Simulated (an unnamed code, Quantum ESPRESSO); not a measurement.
# STM maps of 1T-PtSeTe, 1 layer, part 4 of 5

Aim: filled- and empty-state images of 1T-PtSeTe, 1 layer in the Tersoff-Hamann picture.

Quantum ESPRESSO 7.5; plane-wave DFT, PBEsol, GBRV ultrasoft pseudopotentials; geometry and cross-check by the unnamed code with PAW datasets.

So far. Step 2 (Relaxation with the unnamed code): The relaxation lowers the energy by 177 meV an atom. Step 4 (Electrostatic potential): The vacuum slopes by 57 meV/Å, alike on both sides: the field of the images of an uncorrected polar slab, so these levels are no clean work functions.

## 10. The same in the unnamed code

As a check, the same structure is run in the unnamed code.

Level of this step: plane-wave DFT, PBE, unnamed-code PAW (unnamed code).

input.yaml

```yaml
crystal:
  lattice:
    - [3.885, 0.0, 0.0]
    - [-1.9425, 3.3645086937, 0.0]
    - [0.0, 0.0, 18.3323254811]
  atoms:
    - { symbol: Te, position: [0.6666666667, 0.3333333333, 0.4287296552] }
    - { symbol: Pt, position: [0.0, 0.0, 0.505759686] }
    - { symbol: Se, position: [0.3333333333, 0.6666666667, 0.5761783983] }
kpoints:
  mp_grid: { grid: [18, 18, 1] }
hamiltonian:
  xc: pbe
scf:
  occupations: { method: fermi_dirac, width: 0.05 }
  convergence: { dr2_threshold: 1.0e-08 }
output:
  band_densities:
    - { e_range: [-1.0, 0.0] }
    - { e_range: [0.0, 1.0] }
    - { e_range: [-0.3, 0.0] }
    - { e_range: [0.0, 2.2] }
  write_potential: true
  write_density: true
  volumetric_format: npy
```

Command:

```
> dft run input.yaml --threads 4 --pin off --max-ram 8192MiB --backend cpu --events-out ev --progress --plain --runs-dir out
```

Numbers of over 12 decimals in the logs are rounded to 6 here.

The program printed:

```text
[...]
Crystal: 3 atoms, lattice volume = 239.624 Å³
Basis set: ecut = 420 eV, 4765 PW (Γ)
Bands: 30, of which v1, the nominal top of the filled ones, is band 25 counted from 1 (24 counted from 0)
Symmetry: 6 space group operations
[...]
k-points: 37 of 324 (time reversal used)
[...]
SCF iter   1: F=—  HF=-24973.111649 eV  |F-HF|=—  |Δ(HF+E_count)|=         —  Δρ=1.95e-3  dr2=1.93e-2  ethr=1.77e-3  ⟨swp⟩=8.7  Hψ=5426  notcnv=0
[...]
SCF iter   9: F=-24973.109576 eV  HF=-24973.109576 eV  |F-HF|=1.19e-9  |Δ(HF+E_count)|=   1.57e-8  Δρ=9.27e-7  dr2=4.26e-9  ethr=2.00e-11  ⟨swp⟩=6.2  Hψ=3706  notcnv=0
SCF 1 converged in 9 iterations: F = -24973.109576 eV  dr2 = 4.26e-9
[...]
NSCF: frozen V_eff on 37 k-points
WARN: The output density's exchange-correlation potential varies sharply where the density is thin. Do not read a vacuum level from v_tot or v_xc, or from such a field of the output density. On a cell that repeats whose density bears no net charge and no dipole along the vacuum's axis use v_es (v_loc + v_h of the components); under efield.dipole_correction with no amplitude use v_es + v_field, which holds any externa [...]
SCF converged after 9 iterations
Free energy (F): -24973.109576 eV
[...]
Internal energy: -24973.109570 eV  (E = F + TS)
E sigma→0 (E₀):  -24973.109573 eV
Entropy (-TS):   -0.000006 eV (-0.002 meV/atom)
Fermi energy:    0.308762 eV
[...]
--- Band table (eV; the first three rows and the last of 37) ---
  k-point 0: bands = [... 21 lower, -1.8399, -0.7421, -0.1933, -0.1933, 2.4927, 2.4927, 3.7063, 4.7244, ... 1 higher]
  k-point 1: bands = [... 21 lower, -1.9057, -0.7102, -0.2628, -0.2057, 2.2338, 2.4362, 3.8260, 4.8153, ... 1 higher]
  k-point 2: bands = [... 21 lower, -2.1006, -0.6538, -0.3759, -0.2570, 1.6813, 2.3035, 4.1013, 4.9626, ... 1 higher]
  k-point 36: bands = [... 21 lower, -3.0535, -2.4096, -1.5898, -1.4218, 0.8527, 1.5749, 4.8466, 6.6475, ... 1 higher]
--- Band densities, each state counted as filled ---
  window                                       electrons  max residual (eV)  cut levels
  e_range: [-1, 0]                              1.308642             1.6e-5           0
  e_range: [0, 1]                               1.308642             5.0e-4           0
  e_range: [-0.3, 0]                            0.000000                  -           0
  e_range: [0, 2.2]                             4.000000             2.2e-6           0
```

It took 10 s on 4 threads of Arm Neoverse V2, shared host; peak memory 0.69 GiB; 40 s of CPU time.

Read from the output:

* free energy: -24973.1096 eV
* Fermi energy: 0.3088 eV
* gap by band count: 1.028 eV
* corrugation, -1 to 0 eV, current set at 2.5 Å: 0.8414 Å
* corrugation, -1 to 0 eV, current set at 3.5 Å: 0.3106 Å
* decay constant κ of the states from -1 to 0 eV (the density falls as exp(−2κz)): 1.220 Å⁻¹
* apparent barrier height (κ/0.512)², -1 to 0 eV: 5.669 eV
* corrugation, 0 to 1 eV, current set at 2.5 Å: 0.5206 Å
* corrugation, 0 to 1 eV, current set at 3.5 Å: 0.2436 Å
* decay constant κ of the states from 0 to 1 eV (the density falls as exp(−2κz)): 1.155 Å⁻¹
* apparent barrier height (κ/0.512)², 0 to 1 eV: 5.085 eV
* corrugation, 0 to 2.2 eV, current set at 2.5 Å: 0.5487 Å
* corrugation, 0 to 2.2 eV, current set at 3.5 Å: 0.2841 Å
* decay constant κ of the states from 0 to 2.2 eV (the density falls as exp(−2κz)): 1.157 Å⁻¹

Tip height over the top atom over a1 and a2. Window -1 to 0 eV about the Fermi level; constant current, set by the mean density at 2.5 Å.

Values in Å, 12 rows by 16 columns, each cell a mean:
```
2.04 2.16 2.29 2.42 2.51 2.57 2.62 2.63 2.63 2.60 2.55 2.47 2.37 2.24 2.11 2.01
2.21 2.34 2.46 2.56 2.63 2.68 2.71 2.71 2.70 2.65 2.58 2.49 2.38 2.24 2.13 2.11
2.36 2.48 2.58 2.67 2.72 2.76 2.77 2.76 2.72 2.66 2.58 2.48 2.36 2.23 2.18 2.23
2.48 2.58 2.66 2.73 2.77 2.79 2.79 2.76 2.71 2.64 2.54 2.43 2.31 2.23 2.25 2.35
2.55 2.64 2.71 2.76 2.78 2.78 2.76 2.72 2.66 2.57 2.46 2.35 2.26 2.25 2.32 2.43
2.58 2.65 2.70 2.74 2.75 2.74 2.70 2.65 2.57 2.47 2.36 2.26 2.22 2.27 2.37 2.47
2.56 2.62 2.66 2.68 2.68 2.65 2.60 2.53 2.45 2.34 2.24 2.18 2.19 2.28 2.38 2.48
2.51 2.55 2.58 2.58 2.56 2.53 2.47 2.39 2.31 2.22 2.15 2.14 2.19 2.28 2.36 2.44
2.41 2.43 2.44 2.43 2.41 2.37 2.31 2.26 2.21 2.17 2.16 2.17 2.20 2.26 2.31 2.36
2.27 2.27 2.27 2.27 2.26 2.25 2.24 2.25 2.25 2.26 2.25 2.24 2.24 2.23 2.24 2.25
2.10 2.10 2.12 2.17 2.22 2.27 2.33 2.37 2.39 2.39 2.37 2.34 2.29 2.23 2.17 2.12
1.98 2.03 2.12 2.24 2.34 2.42 2.48 2.51 2.52 2.51 2.47 2.42 2.34 2.23 2.12 2.02
```
Columns: a1 from 0 to 0.963; rows upwards: a2 from 0 to 0.963.

Tip height over the top atom over a1 and a2. Window -1 to 0 eV about the Fermi level; constant current, set by the mean density at 3.5 Å.

Ten even steps from '_' (3.35 Å) to '@' (3.66 Å):
```
______..::::--==++++**************++++==--::::..______
____..::::--==++****############****++==--::::..______
__..::----==++****####%%%%%%####****++==----::..______
..::::--==++**####%%%%%%%%%%%%####**++==--::::....__..
::::--==++**####%%%%@@@@@@%%%%####**++==--::::........
::--==++**##%%%%@@@@@@@@@@@@%%%%##**++==--::::......::
--==++**####%%@@@@@@@@@@@@@@%%####**++==--::::....::::
==++****##%%@@@@@@@@@@@@@@@@%%##****++==--::::..::::--
==++**##%%%%@@@@@@@@@@@@@@%%%%##**++==----::::::::----
++**####%%@@@@@@@@@@@@@@@@%%####**++==--::::::::::--==
++**##%%%%@@@@@@@@@@@@@@%%%%##**++==----::::::::----==
++**##%%%%@@@@@@@@@@@@%%%%##**++====--::::::::::--====
++**##%%%%%%@@@@@@%%%%%%##**++++==--::::::::::::--==++
++**####%%%%%%%%%%%%####**++++==--::::......::::--==++
++**########%%########**++++==--::::........::::--==++
++******########******++====--::::..........::::--====
++++**************++++====--::::............::::--====
==++++++++++++++++====----::::..............::::----==
==================------::::................::::------
--------------------::::::::..............::::::::----
::::::--::::::::::::::::::::............::::::::::::::
::::::::::::::::::::::::::::::::::::::::::::::::::::::
..................::::::::::::::::::::::::::::........
________........::::::------------------::::::........
__________....::::------============------::::....____
________....::::----======++++++======----::::....____
________..::::--====++++++++++++++++====--::::..______
```
Columns: a1 from 0 to 0.963; rows upwards: a2 from 0 to 0.963.

## 11. Ground state, with ecutwfc = 50 and ecutrho = 250

A sensitivity test on the input.

Level of this step: plane-wave DFT, PBEsol, GBRV ultrasoft pseudopotentials (Quantum ESPRESSO 7.5).

scf.w0.in

```
&control
  prefix = 'scf.w0'
  outdir = './out'
  pseudo_dir = './pseudo'
  calculation = 'scf'
  tprnfor = .true.
/
&system
  ibrav = 0
  nat = 3
  ntyp = 3
  ecutwfc = 50
  ecutrho = 250
  occupations = 'smearing'
  smearing = 'gaussian'
  degauss = 0.01
/
&electrons
  conv_thr = 1e-07
  mixing_beta = 0.4
  electron_maxstep = 120
  mixing_mode = 'local-TF'
/
ATOMIC_SPECIES
  Te  127.6000  te_pbesol_v1.uspp.F.UPF
  Pt  195.0840  pt_pbesol_v1.4.uspp.F.UPF
  Se  78.9710  se_pbesol_v1.uspp.F.UPF
CELL_PARAMETERS angstrom
  3.88499999999853 0.00000000000000 0.00000000000000
  -1.94249999999927 3.36450869370127 0.00000000000000
  0.00000000000000 0.00000000000000 18.33232548110000
ATOMIC_POSITIONS crystal
  Te  0.666666666667 0.333333333333 0.428729655179
  Pt  -0.000000000000 0.000000000000 0.505759685963
  Se  0.333333333333 0.666666666667 0.576178398258
K_POINTS automatic
  12 12 1 0 0 0
```

Command:

```
> OMP_NUM_THREADS=1 mpirun -n 4 pw.x -nk 4 -in scf.w0.in > scf.w0.out
```

The program printed:

```text
[banner, memory and clock lines left out]
Program PWSCF v.7.5 starts
[citation notice left out]

[...]
Message from routine setup:
[...]
bravais-lattice index     =            0
     lattice parameter (alat)  =       7.3416  a.u.
     unit-cell volume          =    1617.0626 (a.u.)^3
     number of atoms/cell      =            3
     number of atomic types    =            3
     number of electrons       =        28.00
     number of Kohn-Sham states=           18
     kinetic-energy cutoff     =      50.0000  Ry
     charge density cutoff     =     250.0000  Ry
     scf convergence threshold =      1.0E-07
     mixing beta               =       0.4000
     number of iterations used =            8  local-TF  mixing
     Exchange-correlation= SLA  PW   PSX  PSC
                           (   1   4  10   8   0   0   0)

[...]
PseudoPot. # 1 for Te read from file:
     ./pseudo/te_pbesol_v1.uspp.F.UPF
     Pseudo is Ultrasoft + core correction, Zval =  6.0
     Generated by new atomic code, or converted to UPF format
     Using radial grid of  891 points,  5 beta functions with:
                l(1) =   0
                l(2) =   0
                l(3) =   1
                l(4) =   1
                l(5) =   2
     Q(r) pseudized with  6 coefficients,  rinner =    1.800   1.800   1.800
                                                       1.800   1.800

     PseudoPot. # 2 for Pt read from file:
     ./pseudo/pt_pbesol_v1.4.uspp.F.UPF
     Pseudo is Ultrasoft + core correction, Zval = 16.0
     Generated by new atomic code, or converted to UPF format
     Using radial grid of  985 points,  6 beta functions with:
                l(1) =   0
                l(2) =   0
                l(3) =   1
                l(4) =   1
                l(5) =   2
                l(6) =   2
     Q(r) pseudized with  8 coefficients,  rinner =    1.300   1.300   1.300
                                                       1.300   1.300

     PseudoPot. # 3 for Se read from file:
     ./pseudo/se_pbesol_v1.uspp.F.UPF
     Pseudo is Ultrasoft + core correction, Zval =  6.0
     Generated by new atomic code, or converted to UPF format
     Using radial grid of  877 points,  6 beta functions with:
                l(1) =   0
                l(2) =   0
                l(3) =   1
                l(4) =   1
                l(5) =   2
                l(6) =   2
     Q(r) pseudized with  8 coefficients,  rinner =    1.300   1.300   1.300
                                                       1.300   1.300

     atomic species   valence    mass     pseudopotential
     Te                6.00   127.60000     Te( 1.00)
     Pt               16.00   195.08400     Pt( 1.00)
     Se                6.00    78.97100     Se( 1.00)

      6 Sym. Ops. (no inversion) found

[...]
number of k points=    19  Gaussian smearing, width (Ry)=  0.0100
[...]
Dense  grid:   107959 G-vectors     FFT dimensions: (  40,  40, 180)

     Smooth grid:    77435 G-vectors     FFT dimensions: (  36,  36, 160)

     Initial potential from superposition of free atoms

     starting charge      27.4997, renormalised to      28.0000

     negative rho (up, down):  1.837E-01 0.000E+00
     Starting wfcs are   20 randomized atomic wfcs

     Self-consistent Calculation

     iteration #  1     ecut=    50.00 Ry     beta= 0.40
     Davidson diagonalization with overlap
     ethr =  1.00E-02,  avg # of iterations =  4.8

     negative rho (up, down):  1.697E-01 0.000E+00

     total energy              =    -280.35575594 Ry
     estimated scf accuracy    <       1.94662825 Ry

     iteration #  2     ecut=    50.00 Ry     beta= 0.40
[...]
negative rho (up, down):  1.661E-01 0.000E+00

[...]
total energy              =    -280.25707231 Ry
     estimated scf accuracy    <       0.48544536 Ry

     iteration #  3     ecut=    50.00 Ry     beta= 0.40
[...]
negative rho (up, down):  1.759E-01 0.000E+00

[...]
total energy              =    -280.34865672 Ry
     estimated scf accuracy    <       0.02450253 Ry

     iteration #  4     ecut=    50.00 Ry     beta= 0.40
[...]
negative rho (up, down):  1.814E-01 0.000E+00

[...]
total energy              =    -280.35230260 Ry
     estimated scf accuracy    <       0.01235267 Ry

     iteration #  5     ecut=    50.00 Ry     beta= 0.40
[...]
negative rho (up, down):  1.783E-01 0.000E+00

[...]
total energy              =    -280.35191243 Ry
     estimated scf accuracy    <       0.00291357 Ry

     iteration #  6     ecut=    50.00 Ry     beta= 0.40
[...]
negative rho (up, down):  1.759E-01 0.000E+00

[...]
total energy              =    -280.35252041 Ry
     estimated scf accuracy    <       0.00041744 Ry

[...]
iteration # 10     ecut=    50.00 Ry     beta= 0.40
[...]
negative rho (up, down):  1.720E-01 0.000E+00

[...]
total energy              =    -280.35248101 Ry
     estimated scf accuracy    <       0.00001943 Ry

     iteration # 11     ecut=    50.00 Ry     beta= 0.40
[...]
negative rho (up, down):  1.719E-01 0.000E+00

[...]
total energy              =    -280.35248309 Ry
     estimated scf accuracy    <       0.00000179 Ry

     iteration # 12     ecut=    50.00 Ry     beta= 0.40
[...]
negative rho (up, down):  1.718E-01 0.000E+00

[...]
total energy              =    -280.35248339 Ry
     estimated scf accuracy    <       0.00000118 Ry

     iteration # 13     ecut=    50.00 Ry     beta= 0.40
[...]
negative rho (up, down):  1.717E-01 0.000E+00

[...]
End of self-consistent calculation

          k = 0.0000 0.0000 0.0000 (  9671 PWs)   bands (ev):

   -53.7856 -53.7856 -53.7314 -14.4464 -12.3830  -5.9554  -5.9478  -5.9478
    -3.9676  -3.9676  -2.5728  -1.5043  -0.9546  -0.9546   1.7286   1.7286
     2.9423   3.8308

          k = 0.0000 0.0962 0.0000 (  9667 PWs)   bands (ev):

   -53.7861 -53.7857 -53.7314 -14.3817 -12.3741  -5.9913  -5.9075  -5.8592
    -4.0507  -4.0097  -2.7290  -1.4384  -1.0820  -0.9847   1.1958   1.6090
     3.2036   4.0390

[...]
the Fermi energy is    -0.4570 ev

!    total energy              =    -280.35248356 Ry
     estimated scf accuracy    <       0.00000009 Ry
     smearing contrib. (-TS)   =      -0.00000000 Ry
     internal energy E=F+TS    =    -280.35248356 Ry

     The total energy is F=E-TS. E is the sum of the following terms:
     one-electron contribution =    -858.42530026 Ry
     hartree contribution      =     432.90687167 Ry
     xc contribution           =    -100.32780398 Ry
     ewald contribution        =     245.49374901 Ry

     convergence has been achieved in  13 iterations

     negative rho (up, down):  1.717E-01 0.000E+00

     Forces acting on atoms (cartesian axes, Ry/au):

     atom    1 type  1   force =     0.00000000    0.00000000    0.00992331
     atom    2 type  2   force =     0.00000000    0.00000000    0.00724479
     atom    3 type  3   force =     0.00000000    0.00000000   -0.01716810

     Total force =     0.021112     Total SCF correction =     0.000356

[...]
```

Beside the run it was changed from:

```csv
quantity,this run,unchanged run,difference
free energy (eV),-3814.390,-3814.369,-0.021
SCF iterations,13,13,
```

The free energy moves by -6.9 meV an atom.

[end of part 4 of 5]

[Logs are printed without paths, hosts, clocks, repeated set-up lines and the standing remarks that a program may print on its own settings, such as how far it seeks lower states.]

[Hosts, paths, dates, database ids (printed as entryN), source tags and the programs' standing remarks are cut or masked in the printed files.]

[Maps of the electrostatic potential energy from the unnamed code leave out the sawtooth potential of an applied field or a dipole correction, so their vacuum need not be flat; planar profiles and work functions include it.]
